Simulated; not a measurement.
# Decaying states in the gap of SrPbBrN

Wanted: the relaxed cell of SrPbBrN, its band edges and its decay constants. It is built by putting Pb for part of the Sr in the Sr2BrN structure of space group R-3m, with the volume rescaled by atomic radii. The parent structure comes from the Materials Project.

Method: r2SCAN DFT, plane waves, PAW files, in the first sound run; inputs show where later runs differ.

The structure was built from a prototype and need not be the compound's stable phase.

**1. The structure**

The structure is trigonal, space group R3m (No. 160). The conventional cell has a = 3.725 Å, b = 3.725 Å, c = 20.787 Å, α = 90.00°, β = 90.00°, γ = 120.00°. Pb has 3 N at 2.49 Å and 3 Br at 3.08 Å nearest. Sr has 3 N at 2.49 Å and 3 Br at 3.08 Å nearest. Nearest to Br lie 3 Pb at 3.08 Å and 3 Sr at 3.08 Å. N has 3 Pb at 2.49 Å and 3 Sr at 2.49 Å nearest. It derives from Sr2BrN. Pb for part of the Sr in the Sr2BrN structure of space group R-3m. Farther neighbours and most contacts between anions are not listed.

**2. Cell and atoms at rest**

The substituted atoms don't fit the parent's cell, so cell and atoms relax together. A small smearing keeps the run stable in case the gap closes on the way.

input.yaml

```yaml
crystal:
  lattice:
    - [1.8624384649, 1.075279349, 6.9288947703]
    - [-1.8624384649, 1.075279349, 6.9288947703]
    - [0.0, -2.1505586981, 6.9288947703]
  atoms:
    - { symbol: Pb, position: [0.77262485, 0.77262485, 0.77262485] }
    - { symbol: Sr, position: [0.22737515, 0.22737515, 0.22737515] }
    - { symbol: Br, position: [0.0, 0.0, 0.0] }
    - { symbol: "N", position: [0.5, 0.5, 0.5] }
kpoints:
  mp_grid: { grid: [6, 6, 6] }
scf:
  occupations: { method: gaussian, width: 0.03 }
hamiltonian:
  xc: r2scan
output:
  forces: true
  stress: true
relax:
  f_tol: 0.02
  max_steps: 60
  cell: {}
```

Launch:

```
$ dft run input.yaml --threads 2 --pin off --max-ram 4096MiB --backend cpu --events-out ev --progress --plain --runs-dir out
```

Numbers of over 12 decimals in the logs are rounded to 6 here.

What it wrote:

```text
basis.fft_grid_basis auto: the FFT boxes are laid along the combinations [[1, 0, -1], [0, 1, -1], [0, 0, 1]] of the cell's own vectors, 3.725, 3.725 and 7.255 Å long. The dense box has 30×30×54 points. Along the cell's own vectors, as sized, it would have 54×54×54, 3.24 times as many. Of the 6 symmetry operations that the crystal satisfies within crystal.symmetry.tolerance (time reversal apart; of a slab, those that  [...]
Engine: dft, aarch64-unknown-linux-gnu
Pseudopotentials: kind: paw
Pseudopotential: Pb, paw, valence charge 14, recommended cutoff 500 eV (meta_gga), Pb.paw
Pseudopotential: Sr, paw, valence charge 10, recommended cutoff 500 eV (meta_gga), Sr.paw
Pseudopotential: Br, paw, valence charge 7, recommended cutoff 500 eV (meta_gga), Br.paw
Pseudopotential: N, paw, valence charge 5, recommended cutoff 500 eV (meta_gga), N.paw
Functional definition: r2SCAN
  parameter k0 = 0.174
  parameter k1 = 0.065
  parameter a1 = 4.9479
  exchange = r2scan_x(k0 = k0, k1 = k1, a1 = a1)
  correlation = r2scan_c
Crystal: 4 atoms, lattice volume = 83.257 Å³
Basis set: ecut = 500 eV, 2089 PW (Γ), FFT grids on a1−a3, a2−a3, a3, exchange–correlation on 120×120×216 points (64 copies of the dense FFT grid, shifted against one another)
Bands: 22, of which v1, the nominal top of the filled ones, is band 18 counted from 1 (17 counted from 0)
Symmetry: 6 space group operations
Space group: R3m (ITA 160), of the structure as read, at distance tolerance 4.4e-5 Å
k-points: 32 of 216 (time reversal used)
Non-local potential: Pb, projectors of the file, l = 0: 2, l = 1: 2, l = 2: 2, l = 3: 2
Non-local potential: Sr, projectors of the file, l = 0: 3, l = 1: 2, l = 2: 2
Non-local potential: Br, projectors of the file, l = 0: 2, l = 1: 2, l = 2: 2
Non-local potential: N, projectors of the file, l = 0: 2, l = 1: 2, l = 2: 1
PAW form: soft (Blöchl's): semilocal exchange-correlation on the pseudo side does not see the compensation charge
PAW frozen core: Pb, regenerated for the run's functional (the file was generated under x = pbe(κ = 0.804, μ = 0.219515), c = pbe(β = 0.066725))
PAW frozen core: Sr, regenerated for the run's functional (the file was generated under x = pbe(κ = 0.804, μ = 0.219515), c = pbe(β = 0.066725))
PAW frozen core: Br, regenerated for the run's functional (the file was generated under x = pbe(κ = 0.804, μ = 0.219515), c = pbe(β = 0.066725))
PAW frozen core: N, regenerated for the run's functional (the file was generated under x = pbe(κ = 0.804, μ = 0.219515), c = pbe(β = 0.066725))
PAW one-centre angular grid: Pb, 590 points (default); XC on 160 Gauss nodes
PAW one-centre angular grid: Sr, 302 points (default); XC on 160 Gauss nodes
PAW one-centre angular grid: Br, 302 points (default); XC on 160 Gauss nodes
PAW one-centre angular grid: N, 302 points (default); XC on 160 Gauss nodes
Initial density: superposition of atomic densities (neutral atoms: chi_scale 0, normalization atom), corrected by the library's trained network
Initial wavefunctions: pseudopotential atomic-orbital guess
Functional: x = r2scan, c = r2scan; τ floored in thin density (d = 2e-4 eV/Å³)
SCF iter   1: F=—  HF=-18656.654551 eV  |F-HF|=—  |Δ(HF+E_count)|=         —  Δρ=5.84e-3  dr2=3.10e-2  dr2_τ=5.72e-2  ethr=1.77e-3  ⟨swp⟩=8.9  Hψ=4566  notcnv=0
preconditioner: auto → Resta (q_TF=auto, 2.372 Å⁻¹)  ε∞=3.4  [insulator: Δε(μ)=2.287 eV  Ē_g=15.230 eV  σ=0.030 eV  W_gap=1.00  n_scr=22 (ndim 8)  ℏωp=23.7 eV  f_vac=0.000  D(μ)=0.00/eV (n_scr^D=0)  ε∞_Penn≈3.4]
SCF iter   2: F=—  HF=-18656.753166 eV  |F-HF|=—  |Δ(HF+E_count)|=   9.86e-2  Δρ=3.33e-3  dr2=1.13e-2  dr2_τ=7.46e-4  ethr=8.61e-5  ⟨swp⟩=3.0  Hψ=1758  notcnv=0
SCF iter   3: F=—  HF=-18656.752234 eV  |F-HF|=—  |Δ(HF+E_count)|=   9.32e-4  Δρ=2.20e-3  dr2=3.31e-3  dr2_τ=5.90e-4  ethr=3.15e-5  ⟨swp⟩=2.0  Hψ=1085  notcnv=0
SCF iter   4: F=—  HF=-18656.752045 eV  |F-HF|=—  |Δ(HF+E_count)|=   1.89e-4  Δρ=5.55e-4  dr2=2.21e-4  dr2_τ=2.41e-5  ethr=9.19e-6  ⟨swp⟩=2.2  Hψ=1041  notcnv=0
SCF iter   5: F=—  HF=-18656.752100 eV  |F-HF|=—  |Δ(HF+E_count)|=   5.50e-5  Δρ=1.60e-4  dr2=2.31e-5  dr2_τ=8.07e-7  ethr=6.14e-7  ⟨swp⟩=2.0  Hψ=942  notcnv=0
SCF iter   6: F=—  HF=-18656.752110 eV  |F-HF|=—  |Δ(HF+E_count)|=   1.06e-5  Δρ=3.80e-5  dr2=1.54e-6  dr2_τ=1.26e-7  ethr=6.42e-8  ⟨swp⟩=2.0  Hψ=946  notcnv=0
SCF iter   7: F=-18656.752110 eV  HF=-18656.752110 eV  |F-HF|=1.51e-8  |Δ(HF+E_count)|=   1.98e-7  Δρ=7.49e-6  dr2=4.84e-8  dr2_τ=4.58e-9  ethr=2.78e-10  ⟨swp⟩=4.4  Hψ=3815  notcnv=0
SCF 1 converged in 7 iterations: F = -18656.752110 eV  dr2 = 4.84e-8
  greatest PAW one-centre occupation: 0.989 electrons in one spin orbital (limit 2), on the Sr atom at site 1 (counted from 0), in its partial waves of l = 0
relax step   1: F+E_penalty+E_count = -18656.75211032 eV  Δ(F+E_penalty+E_count) = +0.000e0 eV  max|allowed force component| = 1.386e0 eV/Å  Δτ_max = 0.0000 Å  P = +11.508 GPa  Ω = 83.257 Å³  (7 SCF iters, dr2 threshold 1.00e-7 eV, accepted)
Crystal: 4 atoms, lattice volume = 92.282 Å³
Basis set: ecut = 500 eV, 2289 PW (Γ), FFT grids on a1−a3, a2−a3, a3, exchange–correlation on 120×120×216 points (64 copies of the dense FFT grid, shifted against one another)
Initial density: handed on by an earlier stage of this run
Initial wavefunctions: those handed on with the density
SCF iter   1: F=—  HF=-18656.862230 eV  |F-HF|=—  |Δ(HF+E_count)|=         —  Δρ=2.09e-2  dr2=1.14e0  dr2_τ=6.69e-1  ethr=3.10e-3  ⟨swp⟩=9.7  Hψ=4217  notcnv=0
automatic band count: iteration 1 solves 21 bands in place of 22: the levels show a gap, and the empty bands left out lie too high to hold charge; the band table lists the bands solved (type scf.n_extra_bands for more)
preconditioner: auto → Resta (q_TF=auto, 2.332 Å⁻¹)  ε∞=3.4  [insulator: Δε(μ)=1.655 eV  Ē_g=14.500 eV  σ=0.030 eV  W_gap=1.00  n_scr=22 (ndim 8)  ℏωp=22.5 eV  f_vac=0.007  D(μ)=0.00/eV (n_scr^D=0)  ε∞_Penn≈3.4]
SCF iter   2: F=—  HF=-18657.302376 eV  |F-HF|=—  |Δ(HF+E_count)|=   4.40e-1  Δρ=1.36e-2  dr2=1.85e-1  dr2_τ=5.61e-2  ethr=3.10e-3  ⟨swp⟩=3.1  Hψ=1314  notcnv=0
SCF iter   3: F=—  HF=-18657.273500 eV  |F-HF|=—  |Δ(HF+E_count)|=   2.89e-2  Δρ=2.63e-3  dr2=2.47e-2  dr2_τ=1.24e-3  ethr=5.14e-4  ⟨swp⟩=2.4  Hψ=1251  notcnv=0
SCF iter   4: F=—  HF=-18657.269237 eV  |F-HF|=—  |Δ(HF+E_count)|=   4.26e-3  Δρ=1.43e-3  dr2=2.36e-3  dr2_τ=1.49e-4  ethr=6.85e-5  ⟨swp⟩=3.0  Hψ=1035  notcnv=0
SCF iter   5: F=—  HF=-18657.269078 eV  |F-HF|=—  |Δ(HF+E_count)|=   1.59e-4  Δρ=3.73e-4  dr2=2.80e-4  dr2_τ=1.65e-5  ethr=6.55e-6  ⟨swp⟩=2.2  Hψ=1037  notcnv=0
[...]
SCF iter   4: F=—  HF=-18657.346754 eV  |F-HF|=—  |Δ(HF+E_count)|=   3.75e-4  Δρ=9.91e-4  dr2=1.18e-3  dr2_τ=7.03e-5  ethr=8.88e-6  ⟨swp⟩=2.1  Hψ=809  notcnv=0
SCF iter   5: F=—  HF=-18657.346964 eV  |F-HF|=—  |Δ(HF+E_count)|=   2.09e-4  Δρ=7.52e-4  dr2=1.11e-3  dr2_τ=8.66e-5  ethr=3.27e-6  ⟨swp⟩=2.0  Hψ=1158  notcnv=0
SCF iter   6: F=—  HF=-18657.346824 eV  |F-HF|=—  |Δ(HF+E_count)|=   1.40e-4  Δρ=2.06e-4  dr2=8.45e-5  dr2_τ=8.34e-7  ethr=3.09e-6  ⟨swp⟩=2.0  Hψ=747  notcnv=0
SCF iter   7: F=—  HF=-18657.346823 eV  |F-HF|=—  |Δ(HF+E_count)|=   4.06e-7  Δρ=3.28e-5  dr2=1.94e-6  dr2_τ=3.24e-8  ethr=2.35e-7  ⟨swp⟩=2.2  Hψ=806  notcnv=0
SCF iter   8: F=-18657.346824 eV  HF=-18657.346824 eV  |F-HF|=2.06e-8  |Δ(HF+E_count)|=   3.57e-7  Δρ=5.38e-6  dr2=4.22e-8  dr2_τ=3.36e-9  ethr=1.11e-9  ⟨swp⟩=6.0  Hψ=2956  notcnv=0
SCF 3 converged in 8 iterations: F = -18657.346824 eV  dr2 = 4.22e-8
relax step   3: F+E_penalty+E_count = -18657.34682379 eV  Δ(F+E_penalty+E_count) = -7.772e-2 eV  max|allowed force component| = 5.292e-1 eV/Å  Δτ_max = 0.1056 Å  P = +0.458 GPa  Ω = 96.555 Å³  energy of the carried Pulay correction = -1.965e-3 eV  (8 SCF iters, dr2 threshold 4.00e-7 eV, accepted)
[... from here on, the SCF cycles and remarks between the steps are left out ...]
relax step   4: F+E_penalty+E_count = -18657.39083544 eV  Δ(F+E_penalty+E_count) = -4.401e-2 eV  max|allowed force component| = 2.165e-1 eV/Å  Δτ_max = 0.0264 Å  P = -0.445 GPa  Ω = 97.575 Å³  energy of the carried Pulay correction = -2.104e-3 eV  (7 SCF iters, dr2 threshold 4.00e-7 eV, accepted)
relax step   5: F+E_penalty+E_count = -18657.39667685 eV  Δ(F+E_penalty+E_count) = -5.841e-3 eV  max|allowed force component| = 1.950e-1 eV/Å  Δτ_max = 0.0165 Å  P = -0.452 GPa  Ω = 97.872 Å³  energy of the carried Pulay correction = -2.144e-3 eV  (6 SCF iters, dr2 threshold 4.00e-7 eV, accepted)
relax step   6: F+E_penalty+E_count = -18657.40408076 eV  Δ(F+E_penalty+E_count) = -7.404e-3 eV  max|allowed force component| = 5.249e-2 eV/Å  Δτ_max = 0.0330 Å  P = -0.100 GPa  Ω = 97.740 Å³  energy of the carried Pulay correction = -2.126e-3 eV  (7 SCF iters, dr2 threshold 4.00e-7 eV, accepted)
relax step   7: F+E_penalty+E_count = -18657.40520100 eV  Δ(F+E_penalty+E_count) = -1.120e-3 eV  max|allowed force component| = 2.858e-2 eV/Å  Δτ_max = 0.0197 Å  P = -0.004 GPa  Ω = 98.079 Å³  energy of the carried Pulay correction = -2.172e-3 eV  (7 SCF iters, dr2 threshold 1.72e-7 eV, accepted)
relax step   8: F+E_penalty+E_count = -18657.40526066 eV  Δ(F+E_penalty+E_count) = -5.965e-5 eV  max|allowed force component| = 4.416e-4 eV/Å  Δτ_max = 0.0021 Å  P = -0.005 GPa  Ω = 98.025 Å³  energy of the carried Pulay correction = -2.164e-3 eV  (6 SCF iters, dr2 threshold 5.11e-8 eV, accepted)
relax step   9: F+E_penalty+E_count = -18657.40945059 eV  Δ(F+E_penalty+E_count) = -4.190e-3 eV  max|allowed force component| = 8.024e-4 eV/Å  Δτ_max = 0.0000 Å  P = +0.036 GPa  Ω = 98.025 Å³  stress off target by 8.04e-2 GPa  SCF on the basis re-selected at this cell (its energy is not comparable with the rows above)  (7 SCF iters)
relax step  10: F+E_penalty+E_count = -18657.40947540 eV  Δ(F+E_penalty+E_count) = -2.481e-5 eV  max|allowed force component| = 5.077e-4 eV/Å  Δτ_max = 0.0022 Å  P = +0.008 GPa  Ω = 98.126 Å³  energy of the carried Pulay correction = -1.347e-5 eV  (6 SCF iters, dr2 threshold 1.62e-8 eV, accepted)
iter 1 solved again at ethr=1.60e-6 eV; its pass at ethr=3.10e-3 eV (dr2=5.77e-4 eV) is discarded
SCF iter   1: F=—  HF=-18657.409491 eV  |F-HF|=—  |Δ(HF+E_count)|=         —  Δρ=6.45e-6  dr2=1.37e-8  dr2_τ=4.32e-9  ethr=1.60e-6  ⟨swp⟩=3.5  Hψ=6515  notcnv=0
eigensolver tolerance schedule: the retry pair's looser diagonalisation over-reported the residual by 42108.28 of it (diagonalisation noise at an unbounded share of the residual, at the tolerance the schedule requests for it); recorded, not acted on — ethr = c·dr2/N_el stays at c = 1.0e-1
preconditioner: auto → Resta (q_TF=auto, 2.308 Å⁻¹)  ε∞=3.2  [insulator: Δε(μ)=1.940 eV  Ē_g=14.752 eV  σ=0.030 eV  W_gap=1.00  n_scr=22 (ndim 8)  ℏωp=21.9 eV  f_vac=0.009  D(μ)=0.00/eV (n_scr^D=0)  ε∞_Penn≈3.2]
SCF iter   2: F=—  HF=-18657.409489 eV  |F-HF|=—  |Δ(HF+E_count)|=   2.16e-6  Δρ=3.38e-6  dr2=3.64e-9  dr2_τ=4.78e-9  ethr=3.81e-11  ⟨swp⟩=4.5  Hψ=2171  notcnv=0
SCF iter   3: F=—  HF=-18657.409489 eV  |F-HF|=—  |Δ(HF+E_count)|=   2.22e-8  Δρ=1.99e-6  dr2=1.25e-9  dr2_τ=9.11e-10  ethr=1.01e-11  ⟨swp⟩=2.1  Hψ=887  notcnv=0
SCF iter   4: F=—  HF=-18657.409489 eV  |F-HF|=—  |Δ(HF+E_count)|=   1.18e-8  Δρ=7.63e-7  dr2=7.87e-10  dr2_τ=1.17e-10  ethr=3.48e-12  ⟨swp⟩=2.0  Hψ=1247  notcnv=0
SCF iter   5: F=—  HF=-18657.409489 eV  |F-HF|=—  |Δ(HF+E_count)|=  3.42e-10  Δρ=3.85e-7  dr2=8.95e-11  dr2_τ=5.12e-11  ethr=2.19e-12  ⟨swp⟩=2.0  Hψ=867  notcnv=0
SCF iter   6: F=-18657.409489 eV  HF=-18657.409489 eV  |F-HF|=2.55e-11  |Δ(HF+E_count)|=  2.58e-10  Δρ=1.14e-7  dr2=7.57e-12  dr2_τ=3.05e-12  ethr=1.00e-12  ⟨swp⟩=5.0  Hψ=2719  notcnv=0
SCF 11 converged in 6 iterations: F = -18657.409489 eV  dr2 = 7.57e-12
relax step  11: F+E_penalty+E_count = -18657.40948917 eV  Δ(F+E_penalty+E_count) = -1.377e-5 eV  max|allowed force component| = 4.954e-4 eV/Å  Δτ_max = 0.0000 Å  P = +0.008 GPa  Ω = 98.126 Å³  stress off target by 1.13e-2 GPa  SCF on the basis re-selected at this cell (its energy is not comparable with the rows above)  (6 SCF iters)
basis re-selected at this cell: Δ(F+E_penalty+E_count) = -1.377e-5 eV, ΔP = -0.000 GPa vs the last step (what re-selecting the basis moved, of the pressure what is left beyond the Pulay correction that the steps carried, after the strain that the cell walked since its last selection, with what the two solves' SCF thresholds leave and, on support functions, any second-order correction that the steps lacked; it is no m [...]
SCF converged after 6 iterations
Free energy (F): -18657.409489 eV
Harris-Foulkes:  -18657.409489 eV  (|F-HF|=2.55e-11)
Internal energy: -18657.409489 eV  (E = F + TS)
E sigma→0 (E₀):  -18657.409489 eV
Fermi energy:    8.004183 eV
--- Per-component energies (eV) ---
  E_band       = -172.276532
  E_kinetic    = 796.605568
  E_local      = -2429.394644  (includes V_loc(G=0)·N_el)
  E_nonlocal   = 667.422114
  E_hartree    = 848.832782
  E_xc         = -683.605493
  E_vxc        = -523.495242  (∫ρ·V_xc dr)
  E_paw        = -15546.170478  (= ΣΔE_a)
  E_vpaw       = -411.750040  (= ΣTr[D̂ρ^β])
  E_aug_tail   = 0.000035  (compensation charges beyond the density's cutoff)
  E_vtau       = 30.670102  (kinetic-family band-sum trace: ∫τ·v_τ [+ j·A + Jᵃ·Aᵃ] dr)
  E_ewald      = -2311.731081
  E_core_change = 0.631708  (= ΣΔE_core)
  E_smearing   = -0.000000  (= −TS)
  E_closure    = 0.000000  (closes the sum)
  Σ components = -18657.409489   (vs F -18657.409489, Δ=0.00e0)
--- Forces (eV/Å), atoms counted from 1 ---
  atom   1  Pb     0.00000000    -0.00000000     0.00037527
  atom   2  Sr     0.00000000    -0.00000000     0.00046568
  atom   3  Br    -0.00000000     0.00000000    -0.00034076
  atom   4  N      0.00000000     0.00000000    -0.00049384
  max |Σ_I F_I| component: 6.35e-6 eV/Å
--- Stress (GPa, compression-positive) ---
        0.006750       0.000000       0.000000
        0.000000       0.006750      -0.000000
        0.000000      -0.000000       0.011284
  P = ⅓ Tr σ = 0.0083 GPa (0.083 kbar)
--- Relaxed structure (9 steps of the walk, 9 accepted, 2 SCFs on fresh bases) ---
  F+E_penalty+E_count = -18657.40948917 eV   max|allowed force component| = 4.954e-4 eV/Å   (the final SCF, on the basis selected at the relaxed cell)
  cell:  # Å, volume = 98.1258 Å³
    - [1.906342, 1.100627, 7.794555]
    - [-1.906342, 1.100627, 7.794555]
    - [-3.752176084437986e-18, -2.201254, 7.794555]
  atoms:
    - { symbol: Pb, position: [0.780244, 0.780244, 0.780244] }
    - { symbol: Sr, position: [0.230293, 0.230293, 0.230293] }
    - { symbol: Br, position: [-0.013304, -0.013304, -0.013304] }
    - { symbol: N, position: [0.502767, 0.502767, 0.502767] }
```

Elapsed: 78 s, on 2 threads of Arm Neoverse V2, shared host; peak memory 0.58 GiB.

Step by step:

```tsv
step	energy less that of the first step (eV)	largest force component (eV/Å)	pressure (GPa)	volume (Å³)
1	0.0000	1.3859	11.51	83.26
2	-0.5170	0.8354	2.11	92.28
3	-0.5947	0.5292	0.46	96.56
4	-0.6387	0.2165	-0.44	97.57
5	-0.6446	0.1950	-0.45	97.87
6	-0.6520	0.0525	-0.10	97.74
7	-0.6531	0.0286	0.00	98.08
8	-0.6532	0.0004	-0.01	98.02
9*	-0.6573	0.0008	0.04	98.02
10	-0.6574	0.0005	0.01	98.13
11*	-0.6574	0.0005	0.01	98.13
```

Relaxation steps marked * repeat the geometry before them on a plane-wave basis chosen anew for their cell, so energy and pressure can jump there.

The run keeps the 6 symmetry operations that it works with, so distortions that break them were not tested.

```tsv
cell as run	before	after	change
a (Å)	7.255	8.099	+11.6 %
b (Å)	7.255	8.099	+11.6 %
c (Å)	7.255	8.099	+11.6 %
α (°)	29.75	27.23	-8.5 %
β (°)	29.75	27.23	-8.5 %
γ (°)	29.75	27.23	-8.5 %
volume (Å³/atom)	20.81	24.53	+17.9 %
```

The atoms that moved most (Å, as changes of fractional coordinates times the final cell):

```tsv
atom	dx	dy	dz	length
Br3	0.000	0.000	-0.311	0.311
Pb1	0.000	0.000	0.178	0.178
Sr2	0.000	0.000	0.068	0.068
N4	0.000	0.000	0.065	0.065
```

The relaxed structure:

```
Pb Sr Br N
1.0
     1.90634    1.10063    7.79455
    -1.90634    1.10063    7.79455
     0.00000   -2.20125    7.79455
Pb Sr Br N
1 1 1 1
Direct
  0.78024 0.78024 0.78024
  0.23029 0.23029 0.23029
  0.98670 0.98670 0.98670
  0.50277 0.50277 0.50277
```

Numbers from this step:

```yaml
free_energy: -18657.4095 eV
fermi_energy: 8.004 eV
pressure: 0.008262 GPa
```

The largest force component on a free atom ends at 5.0e-4 eV/Å.

**3. Band edges**

The energy window and the wavevectors of the next steps follow from the band edges, so these are searched first, off the mesh as well.

input.yaml

```yaml
crystal:
  lattice:
    - [1.906341533, 1.1006267973, 7.794554925]
    - [-1.906341533, 1.1006267973, 7.794554925]
    - [0.0, -2.2012535946, 7.794554925]
  atoms:
    - { symbol: Pb, position: [0.7802438266, 0.7802438266, 0.7802438266] }
    - { symbol: Sr, position: [0.2302929338, 0.2302929338, 0.2302929338] }
    - { symbol: Br, position: [-0.0133039282, -0.0133039282, -0.0133039282] }
    - { symbol: "N", position: [0.5027671678, 0.5027671678, 0.5027671678] }
kpoints:
  mp_grid: { grid: [8, 8, 8] }
  band_path: { path: [VBM, CBM], npoints: 30 }
scf:
  occupations: { method: fixed }
hamiltonian:
  xc: r2scan
output:
  eigenvalues: true
  write_potential: true
  write_density: true
  volumetric_format: npy
```

What it wrote:

```text
[...]
Crystal: 4 atoms, lattice volume = 98.126 Å³
Basis set: ecut = 500 eV, 2495 PW (Γ), FFT grids on a1−a2, a2, −a2+a3, exchange–correlation on 120×240×120 points (64 copies of the dense FFT grid, shifted against one another)
Bands: 22, of which v1, the nominal top of the filled ones, is band 18 counted from 1 (17 counted from 0)
Symmetry: 6 space group operations
[...]
k-points: 65 of 512 (time reversal used)
[...]
SCF iter   1: F=—  HF=-18657.345810 eV  |F-HF|=—  |Δ(HF+E_count)|=         —  Δρ=6.29e-3  dr2=4.76e-2  dr2_τ=3.83e-2  ethr=1.77e-3  ⟨swp⟩=5.6  Hψ=6925  notcnv=0  defer=117
[...]
SCF iter   8: F=-18657.410084 eV  HF=-18657.410084 eV  |F-HF|=4.18e-9  |Δ(HF+E_count)|=   1.63e-8  Δρ=2.84e-6  dr2=1.15e-8  dr2_τ=6.87e-10  ethr=2.78e-10  ⟨swp⟩=7.7  Hψ=6528  notcnv=0
SCF 1 converged in 8 iterations: F = -18657.410084 eV  dr2 = 1.15e-8
[...]
NSCF: frozen V_eff on 32 k-points
[...]
SCF converged after 8 iterations
Free energy (F): -18657.410084 eV
[...]
Internal energy: -18657.410084 eV  (E = F + TS)
E sigma→0 (E₀):  -18657.410084 eV
Fermi energy:    7.035538 eV
[...]
--- Band table (eV; the first three rows and the last of 65) ---
  k-point 0: bands = [... 14 lower, 5.6644, 6.2738, 6.2738, 6.4276, 9.7017, 11.9274, 12.6252, 12.6252]
  k-point 1: bands = [... 14 lower, 5.5916, 5.9952, 6.1836, 6.6744, 9.9261, 11.6548, 11.9645, 12.6416]
  k-point 2: bands = [... 14 lower, 5.3899, 5.5029, 6.0055, 6.7688, 10.1972, 10.9604, 11.6528, 12.7570]
  k-point 64: bands = [... 14 lower, 5.6340, 6.3163, 6.3163, 7.0339, 8.9742, 11.8729, 12.5345, 12.5345]
```

It took 37 s on 2 threads; peak memory 0.59 GiB.

Numbers from this step:

* free energy: -18657.4101 eV
* Fermi energy: 7.036 eV
* gap on the k-mesh: 1.939 eV
* gap on path: 1.919 eV, by band count; negative where bands overlap
* direct gap on path: 1.940 eV
* edge places on path: 0, 1.855 1/A along the path

Electronic bands along the path, in eV, zero at the Fermi level (highest filled level under fixed occupations); v1 is the highest filled band, c1 the lowest empty one:

```tsv
point	v4	v3	v2	v1	c1	c2	c3	c4
VBM	-1.42	-1.01	-0.77	0.02	2.18	4.83	5.26	5.54
halfway	-1.99	-1.95	-1.24	-0.40	2.37	3.81	4.76	5.72
CBM	-1.40	-0.72	-0.72	0.00	1.94	4.84	5.50	5.50
```

The searched edges give 1.92 eV, against 1.94 eV on the mesh.

(Continued in part 2 of 3.)

[Logs are printed without paths, hosts, clocks, repeated set-up lines and the standing remarks that a program may print on its own settings, such as how far it seeks lower states.]

[Hosts, paths, dates, database ids (printed as entryN), source tags and the programs' standing remarks are cut or masked in the printed files.]
